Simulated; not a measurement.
# HfTe2 monolayer (2H): modes against uniaxial strain along the armchair direction, normal to a, with the width clamped, part 2 of 2

Wanted: the shifts of the zone-centre modes of HfTe2 monolayer (2H) with strain.

DFT LDA, scalar-relativistic, plane waves, PAW; PAW set soft_1.

So far, highest optical mode at the zone centre (no LO-TO term) (cm⁻¹): step 4 (zone-centre response at rest) 183.

## Step 6: Zone-centre modes of the member: uniaxial strain of +1 % along the armchair direction, normal to a, with the width clamped (continued)

Without the LO-TO term. Patterns of degenerate modes are one choice out of their space. Modes at Γ, with each element's share of the kinetic energy:

```tsv
mode	frequency (cm⁻¹)	symmetry	Hf %	Te %
1	0.0	acoustic	41	59
2	0.0	acoustic	41	59
3	0.0	acoustic	41	59
4	57.1	A2	0	100
5	60.0	B1	0	100
6	123.4	B2	59	41
7	128.8	A1	59	41
8	159.9	A1	0	100
9	181.2	B1	59	41
```

The lowest optical mode is real, 57.1 cm⁻¹, and the highest lies at 181.2 cm⁻¹.

## Step 7: A member of the series: uniaxial strain of +5 % along the armchair direction, normal to a, with the width clamped

The cell takes a uniaxial strain of +5 % along the armchair direction, normal to a, with the width clamped. The cell is held, and the atoms relax in it.

The input, input.yaml:

```yaml
crystal:
  lattice:
    - [3.8019208911, 0.0, 0.0]
    - [-1.9009604455, 3.4571880788, 0.0]
    - [0.0, 0.0, 31.0]
  atoms:
    - { symbol: Hf, position: [0.3359966215, 0.6719932431, 0.3225806452] }
    - { symbol: Te, position: [0.6653350225, 0.3306700451, 0.3809312661] }
    - { symbol: Te, position: [0.6653350225, 0.3306700451, 0.2642300243] }
  periodic: [true, true, false]
kpoints:
  mp_grid: { grid: [12, 12, 1] }
hamiltonian:
  xc: lda
  pseudopotentials: { kind: paw, paw: { folder: soft_1 }, xc_functional: pbe }
scf:
  occupations: { method: gaussian, width: 0.02 }
output:
  forces: true
  stress: true
  eigenvalues: true
relax:
  adjacent_minimum: "off"
  f_tol: 0.001
  max_steps: 60
```

On the command line:

```console
dft run input.yaml --threads 4 --pin off --max-ram 16384MiB --backend cpu --events-out ev --progress --plain --runs-dir out
```

Elapsed: 67 s, on 4 threads of Arm Neoverse V2, shared host; peak memory 0.95 GiB.

Relaxation path:

```tsv
step	energy less that of the first step (eV)	largest force component (eV/Å)
1	0.0000	0.0587
2	0.0010	0.1267
3	-0.0004	0.0107
4	-0.0004	0.0005
5	-0.0004	0.0005
```

Relaxation step 2 was tried and not accepted.

The run keeps the 4 symmetry operations that it works with, so distortions that break them were not tested.

Final coordinates:

```xyz
3
Lattice="3.8019 0.0000 0.0000 -1.9010 3.4572 0.0000 0.0000 0.0000 31.0000" Properties=species:S:1:pos:R:3
Hf    0.0000    2.3264   10.0000
Te    1.9010    1.1416   11.8037
Te    1.9010    1.1416    8.1963
```

Numbers from this step:

```yaml
gap_on_the_k_mesh: 0.1039 eV
area_per_atom: 4.381 Å²
```

The largest force component left is 0.51 meV/Å.

## Step 8: Zone-centre modes of the member: uniaxial strain of +5 % along the armchair direction, normal to a, with the width clamped

The zone-centre modes follow for uniaxial strain of +5 % along the armchair direction, normal to a, with the width clamped.

input.yaml, the sections that differ from step 7:

```yaml
crystal:
  lattice:
    - [3.8019208911, 0.0, 0.0]
    - [-1.9009604455, 3.4571880788, 0.0]
    - [0.0, 0.0, 31.0]
  atoms:
    - { symbol: Hf, position: [0.3364590283, 0.6729180566, 0.3225806452] }
    - { symbol: Te, position: [0.6651038191, 0.3302076383, 0.3807642497] }
    - { symbol: Te, position: [0.6651038191, 0.3302076383, 0.2643970407] }
  periodic: [true, true, false]
output:
  eigenvalues: true
phonons:
  method: dfpt
# kpoints, hamiltonian, scf: as in step 7
# relax: removed
```

Elapsed: 3 min, on 4 threads; peak memory 2 GiB; 12 min of CPU time.

Numbers from this step:

- sum-rule residual before enforcement: 2.15e-4 eV/Å²
- highest optical mode at the zone centre (no LO-TO term): 173.0 cm⁻¹
- lowest optical zone-centre mode: 44.65 cm⁻¹

Without the LO-TO term. Patterns of degenerate modes are one choice out of their space. The modes at Γ (shares of kinetic energy by element, %):

```tsv
mode	frequency (cm⁻¹)	symmetry	Hf %	Te %
1	0.0	acoustic	41	59
2	0.0	acoustic	41	59
3	0.0	acoustic	41	59
4	44.6	A2	0	100
5	56.3	B1	0	100
6	119.7	B2	59	41
7	134.4	A1	58	42
8	158.6	A1	1	99
9	173.0	B1	59	41
```

The lowest optical mode is real, 44.6 cm⁻¹, and the highest lies at 173.0 cm⁻¹.

For the highest optical mode at the zone centre (no LO-TO term), step 4 gave 183 cm⁻¹; this run, with strain 5 %, gives 173 cm⁻¹ (-5 %).

## Step 9: The series together

The members are set side by side, also those not shown above.

Energies are extrapolated to zero smearing, and E0 is that at rest; members with a gap under 0.05 eV are left out; the cell is clamped and the atoms are relaxed; all runs use 12×12×1 k points and Gaussian smearing of 0.02 eV. State of the crystal along the series:

```tsv
strain (%)	E - E0 (meV/atom)	gap on mesh (eV)
0	0	0.1095
1	0.8387	0.103
2	3.329	0.101
3	7.428	0.1006
4	13.09	0.1017
5	20.24	0.1039
```

Optical modes are counted from below at rest and tracked from member to member by their patterns, and modes that stay within 0.3 cm⁻¹ of each other stand once; labels, where given, are those at rest, then, where named, those of the strained cell; members with a gap under 0.05 eV are left out; the cell is clamped and the atoms are relaxed; all runs use 12×12×1 k points and Gaussian smearing of 0.02 eV. Optical modes along the series:

```tsv
strain (%)	optical mode 1 E'' to A2 single part (cm⁻¹)	optical mode 2 E'' single part (cm⁻¹)	optical mode 3 E' single part (cm⁻¹)	optical mode 4 E' to A1 single part (cm⁻¹)	optical mode 5 A1' to A1 (cm⁻¹)	optical mode 6 A2'' (cm⁻¹)
0	59.87	59.87	124.2	124.2	160.3	183
1	57.12	59.95	123.4	128.8	159.9	181.2
2	54.33	59.56	122.6	131.6	159.5	179.3
3	51.35	58.82	121.7	133.2	159.2	177.2
4	48.15	57.74	120.7	134.1	158.9	175.1
5	44.65	56.34	119.7	134.4	158.6	173
```

## Step 10: What came out

```
members                                                          : 6
highest optical mode at the zone centre (no LO-TO term), at rest : 183.0 cm⁻¹
```

In words: The strain lowers the symmetry: the level at 124.2 cm⁻¹ splits, into 119.7 and 134.4 cm⁻¹ at +5 %. The width is clamped, so the contraction across the strain that a free sheet shows is left out. At strain (%) -3, -2 and -1 the gap on the mesh is under 0.05 eV, where mesh and smearing no longer suit, so these members are left out. These are harmonic frequencies at zero temperature: anharmonic shifts, linewidths and thermal expansion are left out. Spin-orbit coupling is left out, which can matter for the heavy elements here. The starting cell was built on a prototype and not taken from a measurement. The PAW files were made for PBE; the program adapts parts of them to the functional of the run, but their partial waves stay those of PBE, an approximation that was not tested in this session. Only the zone centre was solved, so an instability at another wavevector cannot show here. In a sheet the LO-TO splitting vanishes at the zone centre, so no such term is missing here.

[Logs are printed without paths, hosts, clocks, repeated set-up lines and the standing remarks that a program may print on its own settings, such as how far it seeks lower states.]

[Hosts, paths, dates, database ids (printed as entryN), source tags and the programs' standing remarks are cut or masked in the printed files.]
